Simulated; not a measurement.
# Li(100) / 4.5 Å vacuum / Li(100): how long must the leads be?

How does the current of Li(100) / 4.5 Å vacuum / Li(100) move with the leads' length?

Method: plane-wave DFT, PBE, PAW files; density and current solved under bias between two reservoirs (Landauer), atoms on ideal sites.

**1. Set-up**

The cell holds 20 atoms: 20 Li. Cell: a = 3.510 Å, b = 3.510 Å, c = 50.090 Å, α = 90.0°, β = 90.0°, γ = 90.0°. It derives from Li. Regions: left lead, 10 atoms (10 Li); right lead, 10 atoms (10 Li). Vacuum lies along c.

**2. Leads of 15.8 Å**

The density is solved on a 6×6 mesh with one point along the slab's normal, since vacuum closes the cell; the transmission takes a finer 12×12 mesh, because tunnelling weighs small parts of the zone. The current is taken at 300 K, and the energy step of 0.036 eV resolves that Fermi function; the density is filled with the wider smearing of 0.1 eV, which the coarser mesh needs. The outer part of each lead acts as a reservoir. Here each lead spans 15.8 Å between its outer planes; longer leads screen the junction better and cost more bands and plane waves.

input.yaml reads:

```yaml
crystal:
  lattice:
    - [3.51, 0.0, 0.0]
    - [0.0, 3.51, 0.0]
    - [0.0, 0.0, 50.09]
  atoms:
    - { symbol: Li, position: [0.0, 0.0, 0.1397484528] }
    - { symbol: Li, position: [0.5, 0.5, 0.1747853863] }
    - { symbol: Li, position: [0.0, 0.0, 0.2098223198] }
    - { symbol: Li, position: [0.5, 0.5, 0.2448592533] }
    - { symbol: Li, position: [0.0, 0.0, 0.2798961869] }
    - { symbol: Li, position: [0.5, 0.5, 0.3149331204] }
    - { symbol: Li, position: [0.0, 0.0, 0.3499700539] }
    - { symbol: Li, position: [0.5, 0.5, 0.3850069874] }
    - { symbol: Li, position: [0.0, 0.0, 0.4200439209] }
    - { symbol: Li, position: [0.5, 0.5, 0.4550808545] }
    - { symbol: Li, position: [0.5, 0.5, 0.5449191455] }
    - { symbol: Li, position: [0.0, 0.0, 0.5799560791] }
    - { symbol: Li, position: [0.5, 0.5, 0.6149930126] }
    - { symbol: Li, position: [0.0, 0.0, 0.6500299461] }
    - { symbol: Li, position: [0.5, 0.5, 0.6850668796] }
    - { symbol: Li, position: [0.0, 0.0, 0.7201038131] }
    - { symbol: Li, position: [0.5, 0.5, 0.7551407467] }
    - { symbol: Li, position: [0.0, 0.0, 0.7901776802] }
    - { symbol: Li, position: [0.5, 0.5, 0.8252146137] }
    - { symbol: Li, position: [0.0, 0.0, 0.8602515472] }
kpoints:
  mp_grid: { grid: [6, 6, 1] }
hamiltonian:
  xc: pbe
scf:
  occupations: { method: fermi_dirac, width: 0.1 }
  max_iter: 80
output:
  current_voltage:
    leads: [[4, 6], [14, 16]]
    bias: [0.5]
    kmesh: [12, 12]
    de: 0.036
    electrode_ends: [9, 10]
  write_potential: true
  write_density: true
  volumetric_format: npy
```

The run is started by

```sh
dft run input.yaml --threads 8 --pin off --max-ram 14336MiB --backend cpu --events-out ev --progress --plain --runs-dir out
```

Numbers of over 12 decimals in the logs are rounded to 6 here.

Output:

```text
Engine: dft, x86_64-unknown-linux-gnu
Pseudopotentials: kind: paw
Pseudopotential: Li, paw, valence charge 3, recommended cutoff 420 eV (normal), Li.paw
Functional definition: PBE
  parameter kappa = 0.804
  parameter beta = 0.066725
  exchange = pbe_x(kappa = kappa, mu = beta*pi^2/3)
  correlation = pbe_c(beta = beta)
Crystal: 20 atoms, lattice volume = 617.114 Å³
Basis set: ecut = 420 eV, 12051 PW (Γ)
Bands: 50, of which v1, the nominal top of the filled ones, is band 30 counted from 1 (29 counted from 0)
Symmetry: 16 space group operations
Space group: P4/mmm (ITA 123), of the structure as read, at distance tolerance 8.5e-5 Å
k-points: 10 of 36
Non-local potential: Li, projectors of the file, l = 0: 3, l = 1: 2, l = 2: 1
PAW form: soft (Blöchl's): semilocal exchange-correlation on the pseudo side does not see the compensation charge
PAW one-centre angular grid: Li, 110 points (default); XC on 64 Gauss nodes
Initial density: superposition of atomic densities (neutral atoms: chi_scale 0, normalization atom), corrected by the library's trained network
Initial wavefunctions: pseudopotential atomic-orbital guess
Functional: x = pbe(κ = 0.804, μ = 0.219515), c = pbe(β = 0.066725)
SCF iter   1: F=—  HF=-4092.603924 eV  |F-HF|=—  |Δ(HF+E_count)|=         —  Δρ=8.49e-4  dr2=6.38e-1  ethr=1.77e-3  ⟨swp⟩=12.9  Hψ=3311  notcnv=0  defer=16
preconditioner: auto → LDOS  [metal: Δε(μ)=0.071 eV  Ē_g=3.531 eV  σ=0.100 eV  W_gap=0.18  n_scr=56 (ndim 8)  ℏωp=6.7 eV  f_vac=0.203  D(μ)=9.29/eV (n_scr^D=26)  β→1.0]
SCF iter   2: F=—  HF=-4092.594215 eV  |F-HF|=—  |Δ(HF+E_count)|=   9.71e-3  Δρ=3.05e-4  dr2=6.10e-3  ethr=1.06e-3  ⟨swp⟩=1.3  Hψ=596  notcnv=0  defer=21
SCF iter   3: F=—  HF=-4092.594551 eV  |F-HF|=—  |Δ(HF+E_count)|=   3.36e-4  Δρ=9.17e-5  dr2=5.64e-4  ethr=1.02e-5  ⟨swp⟩=1.3  Hψ=485  notcnv=0  defer=21
SCF iter   4: F=—  HF=-4092.594583 eV  |F-HF|=—  |Δ(HF+E_count)|=   3.21e-5  Δρ=3.12e-5  dr2=7.40e-5  ethr=9.40e-7  ⟨swp⟩=1.6  Hψ=482  notcnv=0  defer=21
SCF iter   5: F=—  HF=-4092.594593 eV  |F-HF|=—  |Δ(HF+E_count)|=   1.03e-5  Δρ=5.77e-6  dr2=1.33e-6  ethr=1.23e-7  ⟨swp⟩=1.8  Hψ=512  notcnv=0  defer=21
SCF iter   6: F=-4092.594593 eV  HF=-4092.594593 eV  |F-HF|=1.16e-8  |Δ(HF+E_count)|=   2.14e-7  Δρ=1.23e-6  dr2=5.28e-8  ethr=1.67e-10  ⟨swp⟩=19.5  Hψ=2204  notcnv=0
SCF 1 converged in 6 iterations: F = -4092.594593 eV  dr2 = 5.28e-8
  greatest PAW one-centre occupation: 1.000 electrons in one spin orbital (limit 2), on the Li atom at site 10 (counted from 0), in its partial waves of l = 0
bias +0 V, iteration  1: dr2 1.08e-3 eV, mean Fermi level -0.2649 eV
bias +0 V, iteration  2: dr2 4.43e-5 eV, mean Fermi level -0.2626 eV
bias +0 V, iteration  3: dr2 7.02e-6 eV, mean Fermi level -0.2621 eV
bias +0 V, iteration  4: dr2 2.26e-7 eV, mean Fermi level -0.2619 eV
bias +0 V, iteration  5: dr2 7.41e-9 eV, mean Fermi level -0.2619 eV
bias +0.5 V, iteration  1: dr2 4.95e1 eV, mean Fermi level -0.2604 eV
bias +0.5 V, iteration  2: dr2 1.92e-1 eV, mean Fermi level -0.2740 eV
bias +0.5 V, iteration  3: dr2 3.41e-3 eV, mean Fermi level -0.2653 eV
bias +0.5 V, iteration  4: dr2 4.96e-5 eV, mean Fermi level -0.2649 eV
bias +0.5 V, iteration  5: dr2 3.01e-6 eV, mean Fermi level -0.2645 eV
bias +0.5 V, iteration  6: dr2 3.92e-7 eV, mean Fermi level -0.2643 eV
bias +0.5 V, iteration  7: dr2 1.77e-8 eV, mean Fermi level -0.2642 eV
transmission: 75 of 700 steps passed
transmission: 150 of 700 steps passed
[...]
transmission: 700 of 700 steps passed
WARN: The output density's exchange-correlation potential varies sharply where the density is thin. Do not read a vacuum level from v_tot or v_xc, or from such a field of the output density. On a cell that repeats whose density bears no net charge and no dipole along the vacuum's axis use v_es (v_loc + v_h of the components); under efield.dipole_correction with no amplitude use v_es + v_field, which holds any externa [...]
SCF converged after 6 iterations
Free energy (F): -4092.594593 eV
Harris-Foulkes:  -4092.594593 eV  (|F-HF|=1.16e-8)
Internal energy: -4092.283362 eV  (E = F + TS)
E sigma→0 (E₀):  -4092.438978 eV
Entropy (-TS):   -0.311231 eV (-15.562 meV/atom)
Fermi energy:    -0.263666 eV
--- Per-component energies (eV) ---
  E_band       = -1910.231154
  E_kinetic    = 416.949943
  E_local      = -13640.159755  (includes V_loc(G=0)·N_el)
  E_nonlocal   = -665.682760
  E_hartree    = 6242.513191
  E_xc         = -197.209420
  E_vxc        = -253.732176  (∫ρ·V_xc dr)
  E_paw        = -419.947686  (= ΣΔE_a)
  E_vpaw       = -252.633661  (= ΣTr[D̂ρ^β])
  E_aug_tail   = 0.000243  (compensation charges beyond the density's cutoff)
  E_ewald      = 4171.252881
  E_smearing   = -0.311231  (= −TS)
  E_closure    = -0.000000  (closes the sum)
  Σ components = -4092.594593   (vs F -4092.594593, Δ=0.00e0)
--- Band table (eV; the first three rows and the last of 10) ---
  k-point 0: bands = [... 26 lower, -2.5651, -2.4929, -1.9350, -1.7932, -1.2312, -0.9762, -0.4671, -0.0876, ... 16 higher]
  k-point 1: bands = [... 26 lower, -2.3072, -2.2389, -1.6769, -1.5434, -0.9738, -0.7330, -0.2163, 0.1441, ... 16 higher]
  k-point 2: bands = [... 26 lower, -1.5454, -1.4891, -0.9370, -0.8317, -0.2865, -0.1096, 0.3163, 0.5200, ... 16 higher]
  k-point 9: bands = [... 26 lower, 0.4038, 0.4038, 0.8644, 0.8644, 0.8838, 0.8838, 1.5176, 1.5176, ... 16 higher]
--- Current–voltage curve ---
  leads      : [4, 6] from 7.00 to 22.80 and [14, 16] from 27.29 to 43.09 Å, reservoirs outside 16.80 and 33.29
  electrodes : end at 22.80 and 27.29 Å
  density    : 102 bands, filled at a thermal energy of 1.000e-1 eV; current at 300 K
  bias (V)   current (A)   every other point   every other energy   edges, levels   drop (V)   electrons moved   misfit (meV)   iterations
        +0      0.0000e0            0.0000e0             0.0000e0        0.0000e0     +0.000            0.00e0           63.4   5
      +0.5     1.4373e-5           1.4223e-5            1.4372e-5      8.8091e-10     +0.422           9.20e-3           66.1   7
  At 0 V the conductance is 2.8926e-5 S, 2.3479e14 S/m².
```

Elapsed: 29 s, on 8 threads of AMD EPYC 9R45, shared host; peak memory 3.2 GiB; 2.8 min of CPU time.

The column dr2 measures how far the density is from self-consistency, as an energy; F and HF (Harris–Foulkes) agree once it is small.

The run finished; it serves as a test, and its numbers are not taken as the result.

**3. Leads of 22.8 Å**

Here each lead spans 22.8 Å between its outer planes; longer leads screen the junction better and cost more bands and plane waves.

System of this step: Li(100) / 4.5 Å vacuum / Li(100). The cell holds 28 atoms: 28 Li. Its edges and angles: a = 3.510 Å, b = 3.510 Å, c = 64.130 Å, α = 90.0°, β = 90.0°, γ = 90.0°. It derives from Li. Regions: left lead, 14 atoms (14 Li); right lead, 14 atoms (14 Li). Vacuum lies along c.

input.yaml reads:

```yaml
crystal:
  lattice:
    - [3.51, 0.0, 0.0]
    - [0.0, 3.51, 0.0]
    - [0.0, 0.0, 64.13]
  atoms:
    - { symbol: Li, position: [0.0, 0.0, 0.1091532824] }
    - { symbol: Li, position: [0.5, 0.5, 0.1365195696] }
    - { symbol: Li, position: [0.0, 0.0, 0.1638858569] }
    - { symbol: Li, position: [0.5, 0.5, 0.1912521441] }
    - { symbol: Li, position: [0.0, 0.0, 0.2186184313] }
    - { symbol: Li, position: [0.5, 0.5, 0.2459847185] }
    - { symbol: Li, position: [0.0, 0.0, 0.2733510058] }
    - { symbol: Li, position: [0.5, 0.5, 0.300717293] }
    - { symbol: Li, position: [0.0, 0.0, 0.3280835802] }
    - { symbol: Li, position: [0.5, 0.5, 0.3554498675] }
    - { symbol: Li, position: [0.0, 0.0, 0.3828161547] }
    - { symbol: Li, position: [0.5, 0.5, 0.4101824419] }
    - { symbol: Li, position: [0.0, 0.0, 0.4375487291] }
    - { symbol: Li, position: [0.5, 0.5, 0.4649150164] }
    - { symbol: Li, position: [0.5, 0.5, 0.5350849836] }
    - { symbol: Li, position: [0.0, 0.0, 0.5624512709] }
    - { symbol: Li, position: [0.5, 0.5, 0.5898175581] }
    - { symbol: Li, position: [0.0, 0.0, 0.6171838453] }
    - { symbol: Li, position: [0.5, 0.5, 0.6445501325] }
    - { symbol: Li, position: [0.0, 0.0, 0.6719164198] }
    - { symbol: Li, position: [0.5, 0.5, 0.699282707] }
    - { symbol: Li, position: [0.0, 0.0, 0.7266489942] }
    - { symbol: Li, position: [0.5, 0.5, 0.7540152815] }
    - { symbol: Li, position: [0.0, 0.0, 0.7813815687] }
    - { symbol: Li, position: [0.5, 0.5, 0.8087478559] }
    - { symbol: Li, position: [0.0, 0.0, 0.8361141431] }
    - { symbol: Li, position: [0.5, 0.5, 0.8634804304] }
    - { symbol: Li, position: [0.0, 0.0, 0.8908467176] }
kpoints:
  mp_grid: { grid: [6, 6, 1] }
hamiltonian:
  xc: pbe
scf:
  occupations: { method: fermi_dirac, width: 0.1 }
  max_iter: 80
output:
  current_voltage:
    leads: [[6, 8], [20, 22]]
    bias: [0.5]
    kmesh: [12, 12]
    de: 0.036
    electrode_ends: [13, 14]
  write_potential: true
  write_density: true
  volumetric_format: npy
```

Output:

```text
[...]
Crystal: 28 atoms, lattice volume = 790.088 Å³
Basis set: ecut = 420 eV, 15419 PW (Γ)
Bands: 70, of which v1, the nominal top of the filled ones, is band 42 counted from 1 (41 counted from 0)
Symmetry: 16 space group operations
[...]
k-points: 10 of 36
[...]
SCF iter   1: F=—  HF=-5730.153931 eV  |F-HF|=—  |Δ(HF+E_count)|=         —  Δρ=8.14e-4  dr2=9.19e-1  ethr=1.77e-3  ⟨swp⟩=13.2  Hψ=4788  notcnv=0  defer=45
[...]
SCF iter   6: F=-5730.148760 eV  HF=-5730.148760 eV  |F-HF|=2.22e-8  |Δ(HF+E_count)|=   6.11e-7  Δρ=1.58e-6  dr2=8.23e-8  ethr=1.19e-10  ⟨swp⟩=24.6  Hψ=3934  notcnv=0
SCF 1 converged in 6 iterations: F = -5730.148760 eV  dr2 = 8.23e-8
[...]
bias +0 V, iteration  1: dr2 1.22e-3 eV, mean Fermi level -0.0346 eV
bias +0 V, iteration  2: dr2 1.38e-5 eV, mean Fermi level -0.0333 eV
bias +0 V, iteration  3: dr2 1.53e-6 eV, mean Fermi level -0.0330 eV
bias +0 V, iteration  4: dr2 8.86e-8 eV, mean Fermi level -0.0329 eV
bias +0.5 V, iteration  1: dr2 1.18e2 eV, mean Fermi level -0.0325 eV
bias +0.5 V, iteration  2: dr2 1.43e-1 eV, mean Fermi level -0.0417 eV
bias +0.5 V, iteration  3: dr2 5.03e-3 eV, mean Fermi level -0.0355 eV
bias +0.5 V, iteration  4: dr2 3.42e-5 eV, mean Fermi level -0.0360 eV
bias +0.5 V, iteration  5: dr2 4.22e-6 eV, mean Fermi level -0.0358 eV
bias +0.5 V, iteration  6: dr2 5.59e-7 eV, mean Fermi level -0.0358 eV
bias +0.5 V, iteration  7: dr2 1.58e-8 eV, mean Fermi level -0.0357 eV
transmission: 84 of 812 steps passed
transmission: 171 of 812 steps passed
[...]
transmission: 812 of 812 steps passed
[...]
SCF converged after 6 iterations
Free energy (F): -5730.148760 eV
[...]
Internal energy: -5729.690293 eV  (E = F + TS)
E sigma→0 (E₀):  -5729.919527 eV
Entropy (-TS):   -0.458467 eV (-16.374 meV/atom)
Fermi energy:    -0.033432 eV
[...]
--- Band table (eV; the first three rows and the last of 10) ---
  k-point 0: bands = [... 38 lower, -2.0730, -2.0024, -1.5726, -1.4557, -1.0325, -0.8477, -0.4489, -0.1865, ... 24 higher]
  k-point 1: bands = [... 38 lower, -1.8172, -1.7509, -1.3180, -1.2086, -0.7802, -0.6069, -0.2026, 0.0449, ... 24 higher]
  k-point 2: bands = [... 38 lower, -1.0698, -1.0165, -0.5961, -0.5120, -0.1060, 0.0198, 0.3697, 0.5283, ... 24 higher]
  k-point 9: bands = [... 38 lower, 0.7170, 0.7170, 1.0700, 1.0700, 1.0838, 1.0838, 1.5296, 1.5296, ... 24 higher]
--- Current–voltage curve ---
[...]
electrodes : end at 29.82 and 34.31 Å
  density    : 121 bands, filled at a thermal energy of 1.000e-1 eV; current at 300 K
[...]
+0.5     1.4181e-5           1.3990e-5            1.4174e-5       1.1842e-9     +0.403           8.93e-3           21.1   7
  At 0 V the conductance is 2.8611e-5 S, 2.3223e14 S/m².
```

Run time: 37 s. Hardware: 8 threads; peak memory 4.6 GiB; 3.8 min of CPU time.

This step gave:

```
free energy                               : -5730.1488 eV
energy at zero smearing                   : -5729.9195 eV
Fermi energy                              : -0.03343 eV
conductance at 0 V                        : 2.32e14 S/m²
conductance at 0 V per cell               : 0.3693 G₀
current at 0.5 V                          : 1.42e-5 A
voltage drop at 0.5 V                     : 0.4033 V
cell area                                 : 12.32 Å²
I/V at the lowest positive bias, per cell : 0.3660 G₀
```

Cell area 12.320 Å². Table of current through one cell, I by bias:

| bias (V) | current through one cell, I (μA) |
| --- | --- |
| 0.000 | 0 |
| 0.500 | 14.2 |

Curves for up to five of the biases; the window between the two Fermi levels is ±V/2. Transmission per spin, zone mean against energy, zero at the mean Fermi level; read off at these points:

| energy (eV) | 0 V | 0.5 V |
| --- | --- | --- |
| -0.540 | - | 0.222 |
| -0.504 | - | 0.212 |
| -0.468 | - | 0.238 |
| -0.432 | - | 0.243 |
| -0.396 | - | 0.238 |
| -0.360 | - | 0.245 |
| -0.324 | - | 0.275 |
| -0.288 | 0.294 | 0.298 |
| -0.252 | 0.295 | 0.294 |
| -0.216 | 0.294 | 0.301 |
| -0.180 | 0.314 | 0.312 |
| -0.144 | 0.306 | 0.315 |
| -0.108 | 0.341 | 0.319 |
| -0.072 | 0.349 | 0.344 |
| -0.036 | 0.358 | 0.354 |
| 0.000 | 0.363 | 0.376 |
| 0.036 | 0.383 | 0.380 |
| 0.072 | 0.379 | 0.417 |
| 0.108 | 0.414 | 0.407 |
| 0.144 | 0.416 | 0.417 |
| 0.180 | 0.444 | 0.429 |
| 0.216 | 0.441 | 0.409 |
| 0.252 | 0.487 | 0.443 |
| 0.288 | 0.503 | 0.488 |
| 0.324 | - | 0.468 |
| 0.360 | - | 0.486 |
| 0.396 | - | 0.447 |
| 0.432 | - | 0.457 |
| 0.468 | - | 0.457 |
| 0.504 | - | 0.469 |
| 0.540 | - | 0.481 |

Table of open channels of the leads at 0 V, zone mean by energy, zero at the Fermi level:

| energy (eV) | channels left | channels right |
| --- | --- | --- |
| -0.288 | 1.03 | 1.03 |
| -0.252 | 1.03 | 1.03 |
| -0.216 | 1.03 | 1.03 |
| -0.180 | 1.12 | 1.12 |
| -0.144 | 1.12 | 1.12 |
| -0.108 | 1.17 | 1.17 |
| -0.072 | 1.17 | 1.17 |
| -0.036 | 1.17 | 1.17 |
| 0.000 | 1.23 | 1.23 |
| 0.036 | 1.23 | 1.23 |
| 0.072 | 1.17 | 1.17 |
| 0.108 | 1.23 | 1.23 |
| 0.144 | 1.26 | 1.26 |
| 0.180 | 1.28 | 1.28 |
| 0.216 | 1.23 | 1.23 |
| 0.252 | 1.34 | 1.34 |
| 0.288 | 1.34 | 1.34 |

Table of Hartree potential energy less that at 0 V, planar mean, 0.5 V by z:

```
z (Å)  Hartree potential energy less that at 0 V, planar mean, 0.5 V (eV)
  0.0                                                            -0.00119
  2.5                                                               0.120
  5.0                                                               0.229
  7.5                                                               0.247
 10.0                                                               0.241
 12.5                                                               0.234
 15.0                                                               0.213
 17.5                                                               0.210
 20.0                                                               0.200
 22.5                                                               0.197
 25.0                                                               0.209
 27.5                                                               0.201
 30.0                                                               0.202
 32.5                                                             -0.0498
 35.0                                                              -0.181
 37.5                                                              -0.181
 40.0                                                              -0.226
 42.5                                                              -0.198
 45.0                                                              -0.203
 47.5                                                              -0.220
 50.0                                                              -0.226
 52.5                                                              -0.241
 55.0                                                              -0.250
 57.5                                                              -0.257
 60.0                                                              -0.197
 62.5                                                             -0.0800
```

The biased cycles converged, and the potential of a lead differs from one period to the next by at most 21 meV, within some hundredths of an eV as wanted.

(Continued in part 2 of 2.)

[Logs are printed without paths, hosts, clocks, repeated set-up lines and the standing remarks that a program may print on its own settings, such as how far it seeks lower states.]

[Hosts, paths, dates, database ids (printed as entryN), source tags and the programs' standing remarks are cut or masked in the printed files.]
